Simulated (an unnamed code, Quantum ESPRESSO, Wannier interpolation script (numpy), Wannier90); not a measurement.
# 2H PtTe2 monolayer: Hall conductivities by two programs, part 2 of 2

Aim: run one cell of 2H PtTe2 monolayer through two programs and see how far the Hall conductivities agree.

unnamed code, and Quantum ESPRESSO with Wannier90; PBE, plane waves, spinors with spin–orbit coupling; Wannier interpolation.

So far. Step 7 (Sums over the zone): The model follows the run's bands within 1.5 eV of the Fermi energy to 34 meV r.m.s. and 126 meV at worst, inside the 50 and 400 meV that were set as limits. Step 7 (Sums over the zone): On the meshes from coarse to fine the spin Hall component z:xy at 300 K reads 0.333, 0.273 and 0.273 (hbar/e) e²/h. The last step changes it by under 1 %.

## Step 8: The state with spin–orbit coupling, Quantum ESPRESSO

Level of this step: PBE plane-wave DFT on spinors with spin-orbit coupling, PseudoDojo norm-conserving fully relativistic potentials (Quantum ESPRESSO).

The second program starts from the same cell.

Contents of scf.in:

```
&control
  calculation = 'scf', prefix = 'w', outdir = './tmp', pseudo_dir = './pseudo'
/
&system
  ibrav = 0, nat = 3, ntyp = 2
  ecutwfc = 71
  occupations = 'smearing', smearing = 'fd', degauss = 0.003675
  nbnd = 59
  noncolin = .true., lspinorb = .true.
/
&electrons
  conv_thr = 1e-09, mixing_beta = 0.4, mixing_mode = 'plain', electron_maxstep = 100
/
CELL_PARAMETERS angstrom
 3.90005065 0.00000000 0.00000000
 -1.95002532 3.37754294 0.00000000
 0.00000000 0.00000000 16.55000000
ATOMIC_SPECIES
 Pt 1.0 Pt.upf
 Te 1.0 Te.upf
ATOMIC_POSITIONS crystal
 Pt 0.00000000 -0.00000000 0.50000000
 Te 0.33333333 0.66666667 0.59348566
 Te 0.33333333 0.66666667 0.40651434
K_POINTS automatic
 6 6 1 0 0 0
```

On the command line:

```sh
OMP_NUM_THREADS=1 mpirun -n 4 pw.x -nk 4 -in scf.in > scf.out
```

Log:

```text
[excerpt: banner, timings and solver notes left out]
Program PWSCF v.7.5 starts
     bravais-lattice index     =            0
     lattice parameter (alat)  =       7.3700  a.u.
     unit-cell volume          =    1471.1797 (a.u.)^3
     number of atoms/cell      =            3
     number of atomic types    =            2
     number of electrons       =        50.00
     number of Kohn-Sham states=           59
[...]
Called by electrons:
     Called by c_bands:
     Called by *egterg:
     Called by h_psi:
     General routines
     Parallel routines
=------------------------------------------------------------------------------=
   JOB DONE.
=------------------------------------------------------------------------------=
=------------------------------------------------------------------------------=
   JOB DONE.
=------------------------------------------------------------------------------=
[key lines of the parts left out:]
!    total energy              =    -680.87937644 Ry
the Fermi energy is     2.0353 ev
convergence has been achieved in  10 iterations
```

Hardware: 4 MPI ranks of Arm Neoverse V1, shared host.

This step gave:

```yaml
fermi_energy: 2.035 eV
```

The run, held to time reversal, converged; its Fermi energy lies at 2.04 eV on this program's zero.

## Step 9: Non-self-consistent run

This interface needs every point of a uniform mesh, without symmetry, and many empty states for the outer window.

Contents of nscf.in:

```
&control
  calculation = 'nscf', prefix = 'w', outdir = './tmp', pseudo_dir = './pseudo', verbosity = 'low'
/
&system
  ibrav = 0, nat = 3, ntyp = 2
  ecutwfc = 71
  occupations = 'smearing', smearing = 'fd', degauss = 0.003675
  nbnd = 122
  noncolin = .true., lspinorb = .true.
  nosym = .true., noinv = .true.
/
&electrons
  conv_thr = 1e-09, mixing_beta = 0.4, mixing_mode = 'plain', electron_maxstep = 100, diago_full_acc = .true.
/
CELL_PARAMETERS angstrom
 3.90005065 0.00000000 0.00000000
 -1.95002532 3.37754294 0.00000000
 0.00000000 0.00000000 16.55000000
ATOMIC_SPECIES
 Pt 1.0 Pt.upf
 Te 1.0 Te.upf
ATOMIC_POSITIONS crystal
 Pt 0.00000000 -0.00000000 0.50000000
 Te 0.33333333 0.66666667 0.59348566
 Te 0.33333333 0.66666667 0.40651434
K_POINTS crystal
16
 0.0000000000 0.0000000000 0.0000000000 0.06250000
 0.0000000000 0.2500000000 0.0000000000 0.06250000
 0.0000000000 0.5000000000 0.0000000000 0.06250000
 ... (the rest of the uniform mesh)
```

On the command line:

```sh
OMP_NUM_THREADS=1 mpirun -n 4 pw.x -nk 4 -in nscf.in > nscf.out
```

Log:

```text
[excerpt: banner, timings and solver notes left out]
[banner, memory and clock lines left out]
     bravais-lattice index     =            0
     lattice parameter (alat)  =       7.3700  a.u.
     unit-cell volume          =    1471.1797 (a.u.)^3
     number of atoms/cell      =            3
     number of atomic types    =            2
     number of electrons       =        50.00
     number of Kohn-Sham states=          122
     kinetic-energy cutoff     =      71.0000  Ry
     charge density cutoff     =     284.0000  Ry
[...]
13.1500  13.1524  13.2631  13.2715  14.6781  14.8630  15.1313  15.1479
    15.3120  15.5373  15.9647  16.0611  16.1713  16.2646  16.3683  16.3860
    16.5735  16.6017  16.7046  16.7157  17.1655  17.1836  17.4119  17.4169
    17.8039  17.9697  18.6284  18.6511  19.2465  19.2928  19.5752  19.5857
    19.7066  19.7248
     the Fermi energy is     2.1380 ev
     (compare with:     2.0353 eV, computed in scf)
     XML data file, pseudopotentials, collected wavefunctions
```

## Step 10: Overlaps, projections and spin matrices

Overlaps between neighbouring points give spreads and the position operator; the spin matrices serve the spin current.

Contents of pw2wan.in:

```
&inputpp
  outdir = './tmp', prefix = 'w', seedname = 'w'
  write_mmn = .true., write_amn = .true., write_spn = .true., spn_formatted = .true.
/
```

On the command line:

```sh
OMP_NUM_THREADS=1 mpirun -n 4 pw2wannier90.x -in pw2wan.in > pw2wannier90.out
```

Log:

```text
[excerpt: banner, timings and solver notes left out]
[banner, memory and clock lines left out]
     Reading nscf_save data
     ./tmp/w.save/
     IMPORTANT: XC functional enforced from input :
     Exchange-correlation= PBE
                           (   1   4   3   4   0   0   0)
     Any further DFT definition will be discarded
     Please, verify this is what you really want
     Reading collected, re-writing distributed wavefunctions
      Spin CASE ( non-collinear )
  Wannier mode is: standalone
  -----------------
  *** Reading nnkp
  -----------------
[...]
0.000000    0.000000    2.121767  2  1  1    1.000000
[... cut ...]
  *** Compute  A projections
  Number of local k points =       16
  AMN calculated
  ---------------
  *** Compute  M
  ---------------
  Number of local k points =       16
  MMN calculated
  ------------------
  *** Compute  Spin
  ------------------
  Number of local k points =       16
  SPIN calculated
  *** Orbital terms are not computed
  *** SHC terms are not computed
  ----------------
  *** Write bands
  ----------------
  *** Plot info is not printed
  *** Parity info is not printed
  ------------
  *** Stop pp
  ------------
     Internal routines:
     Internal routines:
```

## Step 11: Wannier90

The subspace is chosen for smoothness across the zone with the frozen states kept; with no localisation steps the functions are the projections of the trial orbitals on that subspace.

Contents of w.win:

```
num_wann = 28
num_bands = 94
exclude_bands = 1-28
dis_win_max = 18.41
dis_froz_max = 3.99
dis_num_iter = 100
dis_conv_tol = 1e-7
dis_mix_ratio = 0.8
num_iter = 0
conv_tol = 1e-6
conv_window = 4
num_print_cycles = 50
guiding_centres = true
spinors = true
spn_formatted = true
write_u_matrices = true
begin projections
f=0.000000,-0.000000,0.500000:s;d
f=0.333333,0.666667,0.593486:s;p
f=0.333333,0.666667,0.406514:s;p
end projections
begin unit_cell_cart
ang
 3.90005065 0.00000000 0.00000000
 -1.95002532 3.37754294 0.00000000
 0.00000000 0.00000000 16.55000000
end unit_cell_cart
begin atoms_frac
Pt 0.00000000 -0.00000000 0.50000000
Te 0.33333333 0.66666667 0.59348566
Te 0.33333333 0.66666667 0.40651434
end atoms_frac
mp_grid = 4 4 1
begin kpoints
 0.0000000000 0.0000000000 0.0000000000
 0.0000000000 0.2500000000 0.0000000000
 0.0000000000 0.5000000000 0.0000000000
 ... (the rest of the uniform mesh)
end kpoints
```

On the command line:

```sh
OMP_NUM_THREADS=1 mpirun -n 4 wannier90.x w > wannier90.out
```

Log:

```text
[excerpt: banners, tables of k-points and intermediate centres left out]
                                    SYSTEM
                                    ------
                              Lattice Vectors (Ang)
                    a_1     3.900051   0.000000   0.000000
                    a_2    -1.950025   3.377543   0.000000
                    a_3     0.000000   0.000000  16.550000
                   Unit Cell Volume:     218.00634  (Ang^3)
                        Reciprocal-Space Vectors (Ang^-1)
                    b_1     1.611052   0.930141  -0.000000
[...]
 All done: wannier90 exiting
```

Hardware: 4 MPI ranks.

This step gave:

```
gauge-invariant spread : 36.85 Å²
diagonal spread        : 0.02472 Å²
off-diagonal spread    : 13.30 Å²
total spread           : 50.18 Å²
```

Interpolated by postw90 (geninterp) along a path through the zone, the model misses the run's bands near the Fermi energy by 31 meV r.m.s. (117 meV at most).

## Step 12: Berry-phase sums

The same sums are made on Wannier90's model.

A script takes Wannier90's subspace and gauge as they are, with no iterations of its own, and reads the exact spin matrices. Pairs of states closer than 0.02 eV are damped in the spin and orbital sums (the key broadening serves the optics alone). Meshes are rounded to multiples of the Wannier mesh, and the results are averaged over the point group, which imposes its zeros and equalities. The cell holds 16.6 Å along the normal, vacuum included. Logs give S/cm of that cell; tables and results give the sheet's conductance, and components with a current or field along the normal have no meaning.

Contents of berry.in:

```
seed = w
model = wannier90
reduce_mesh = true
fermi_energy = 2.03530
temperature = 300
threads = 4
electrons = 22
meshes = 48 48 1  104 104 1  156 156 1
outer_window = -11.69 18.41
frozen_window = -11.69 3.99
broadening = 0.1
plane = -0.5 -0.5 -0.0  1 0 0  0 1 0
plane_points = 61
node_window = 0.2
node_mesh = 14
```

On the command line:

```sh
python berry.py berry.in
```

Log:

```text
Wannier interpolation of Berry-phase quantities

 bands 94, functions 28, k-points 16 (4 4 1), neighbours 8
 states in the outer window: 82 to 92; frozen: 26 to 26
 subspace: Omega_I = 36.8477 A^2 [...]; least singular value of the projections 4.05e-01; [...]; share on the trial orbitals 0.9488
 total spread 50.1770 A^2
   n      centre (A)                     spread (A^2)
   1    0.0000    0.0000    8.2750     1.9901
   2    0.0000    0.0000    8.2750     1.9901
   3    0.0000    0.0000    8.2750     1.0762
   4    0.0000    0.0000    8.2750     1.0762
   5    0.0000   -0.0058    8.2750     1.0580
   6    0.0000   -0.0058    8.2750     1.0580
[...]
sums are averaged over 24 operations of the point group (12 with time reversal)
 Fermi level of the model for 22 electrons at 300 K: 2.1518 eV (+117 meV from the typed one)
 model ready after 1 s

 anomalous Hall conductivity at the Fermi level (S/cm)
   mesh            T = 0: yz          zx          xy    |  T: yz          zx          xy       seconds   points summed
   48   48    1          0.0         0.0         0.0  |         0.0         0.0         0.0       1.0      2304
  104  104    1          0.0         0.0         0.0  |         0.0         0.0         0.0       0.6      1120
  156  156    1          0.0         0.0         0.0  |         0.0         0.0         0.0       1.0      2352
 mesh 48 48 1: spin Hall z:xy x:yz y:zx       1.4     -14.7      61.9; orbital     780.8    -163.6     180.2; Nernst   0.000   0.000   0.000
 mesh 104 104 1: spin Hall z:xy x:yz y:zx       1.5     -14.9      62.1; orbital     781.3    -163.8     180.8; Nernst   0.000   0.000   0.000
 mesh 156 156 1: spin Hall z:xy x:yz y:zx       0.0     -14.8      62.2; orbital     782.7    -164.2     181.0; Nernst   0.000   0.000   0.000
 largest part removed by the averaging on the shifted mesh 48 48 1 (noise of model and mesh): ahc 2, shc 1, ohc 1

 at the Fermi level, T = 300 K: states below 22.000, density of states 3.148 /eV a cell
[...]
plasma energies xx yy zz (eV):    2.534    2.534    0.000
[...]
spin Hall conductivity ((hbar/e) S/cm); rows current, columns field
   x         0.0        0.0        0.0
             0.0        0.0      -14.8
             0.0      -62.2        0.0
   y         0.0        0.0       14.8
             0.0        0.0        0.0
            62.2        0.0        0.0
   z         0.0        0.0        0.0
             0.0        0.0        0.0
             0.0        0.0        0.0
 orbital (atom-centred) Hall conductivity ((hbar/e) S/cm); rows current, columns field
   x         0.0        0.0        0.0
             0.0        0.0     -164.2
             0.0     -181.0        0.0
   y         0.0        0.0      164.2
             0.0        0.0        0.0
           181.0        0.0        0.0
   z         0.0      782.7        0.0
          -782.7        0.0        0.0
             0.0        0.0        0.0
[...]
curvature map on 61 x 61 points: largest |Omega| x y z (A^2)        0.0        0.0      215.2

 touching points of neighbouring bands within 0.2 eV: 8 found (0 s; the search isn't exhaustive)
    k (fractional)              lower band  E-EF (eV)  Chern number
  -0.0607  -0.0621   0.0000       19       0.150 line or unresolved
  -0.1242   0.0166   0.0000       21       0.130 line or unresolved
   0.0165  -0.1241   0.0000       21       0.130 line or unresolved
  -0.2538  -0.2851   0.0000       23       0.046 line or unresolved
   0.2896   0.2495   0.0000       23       0.053 line or unresolved
   0.2495   0.2896   0.0000       23       0.053 line or unresolved
  -0.2942  -0.4606   0.0000       23       0.061 line or unresolved
  -0.4606  -0.2942   0.0000       23       0.061 line or unresolved

 done after 6 s
```

Elapsed: 6.1 s, on 4 threads; peak memory 0.14 GiB; 14 s of CPU time.

Counting electrons on the dense mesh moves the Fermi energy by +117 meV from the typed one; the mesh and smearing of the self-consistent run and the miss of the model all enter. All sums of the script use the moved value.

The model follows the run's bands within 1.5 eV of the Fermi energy to 31 meV r.m.s. and 117 meV at worst, inside the 50 and 400 meV that were set as limits.

On the meshes from coarse to fine the spin Hall component z:xy at 300 K reads 0.006, 0.006 and 0.000 (hbar/e) e²/h. The value is small, and the last step changes it by about 0.006.

## Step 13: Side by side

Potentials: PAW in the unnamed code, norm-conserving in Quantum ESPRESSO. Cutoffs 420 and 966 eV, self-consistent meshes 6×6×1 and 6×6×1, smearing 0.05 and 0.05 eV.

| quantity | unnamed code | Quantum ESPRESSO |
| --- | --- | --- |
| spin Hall conductivity ((hbar/e) e²/h) | 0.273 | 0 |
| miss along the path near the Fermi energy, r.m.s. (eV) | 0.03436 | 0.031 |

The runs together. Table of spin Hall conductivity by shift of the Fermi energy, zero at the neutral filling; values in (hbar/e) e²/h:

| shift of the Fermi energy (eV) | unnamed code | Quantum ESPRESSO |
| --- | --- | --- |
| -1.50 | 0.285 | 0.302 |
| -1.40 | 0.196 | 0.21 |
| -1.30 | 0.081 | 0.107 |
| -1.20 | -0.054 | -0.053 |
| -1.10 | -0.198 | -0.187 |
| -1.00 | -0.21 | -0.254 |
| -0.90 | -0.08 | -0.162 |
| -0.80 | 0.048 | -0.011 |
| -0.65 | 0.14 | 0.108 |
| -0.55 | 0.165 | 0.138 |
| -0.45 | 0.188 | 0.168 |
| -0.35 | 0.234 | 0.219 |
| -0.25 | 0.326 | 0.232 |
| -0.15 | 0.385 | 0.146 |
| -0.05 | 0.31 | 0.033 |
| 0.00 | 0.273 | 0 |
| 0.05 | 0.26 | 0.01 |
| 0.15 | 0.329 | 0.163 |
| 0.25 | 0.798 | 0.859 |
| 0.35 | 1.44 | 1.45 |
| 0.45 | 1.67 | 1.67 |
| 0.55 | 1.77 | 1.78 |
| 0.65 | 1.77 | 1.78 |
| 0.80 | 1.85 | 1.81 |
| 0.90 | 2.06 | 2.00 |
| 1.00 | 2.31 | 2.10 |
| 1.10 | 2.15 | 2.14 |
| 1.20 | 0.361 | 0.441 |
| 1.30 | -0.037 | -0.043 |
| 1.40 | -0.041 | -0.041 |
| 1.50 | -0.041 | -0.041 |

## Step 14: Results

| Property | Result |
| --- | --- |
| spin Hall conductivity, the unnamed code | 0.273 (hbar/e) e²/h |
| spin Hall conductivity, Quantum ESPRESSO | 0 (hbar/e) e²/h |
| direct gap above the lowest 50 bands | open |
| Z₂ index of the sheet | 1 |

In words: The spin Hall conductivities, 0.273 and 0, differ by 100 % of the larger, more than the last mesh step of either sum. The cause can lie in the models or in the self-consistent states themselves; these runs don't tell which. The Z₂ index is 1: the filled bands are those of a quantum spin Hall system, with protected edge states across the direct gap. But these bands overlap the next ones in energy by 0.84 eV, so the system conducts: the index belongs to the lowest 50 bands, and no quantised response follows. Semilocal functionals can invert narrow gaps falsely. In doubt for the unnamed code: the spin Hall value (on a common mesh the model from a second program gives 0 against 0.273 for one component). In doubt for Quantum ESPRESSO: the spin Hall value (its sign changes between the meshes; on a common mesh the model from a second program gives 0.273 against 0 for one component). Over the scan the two curves (z:xy) lie furthest apart at a shift of -0.05 eV (0.31 against 0.033), which is 11 % of the larger curve's peak. Both models are summed by one script on like meshes, so this tests the states and the Wannier functions, not the sum. The spin operators differ too: projected for the unnamed code, exact for Quantum ESPRESSO. The orbital Hall values in the logs, 3.29 and 3.34, use the same shells but different trial orbitals. Only the intrinsic part is computed; wherever there are carriers, scattering adds side-jump and skew parts of either sign.

[Logs and program files are shortened in this print: banners, set-up blocks, solver, clock and traceback lines can be left out without a mark of their own.]

[Logs are printed without paths, hosts, clocks, repeated set-up lines and the standing remarks that a program may print on its own settings, such as how far it seeks lower states.]

[Hosts, paths, dates, database ids (printed as entryN), source tags and the programs' standing remarks are cut or masked in the printed files.]

[Where a cell is said to come from a database of computed structures, the database is the Materials Project.]

[Lattice constants of own cells that a recipe calls measured were typed without a cited source.]
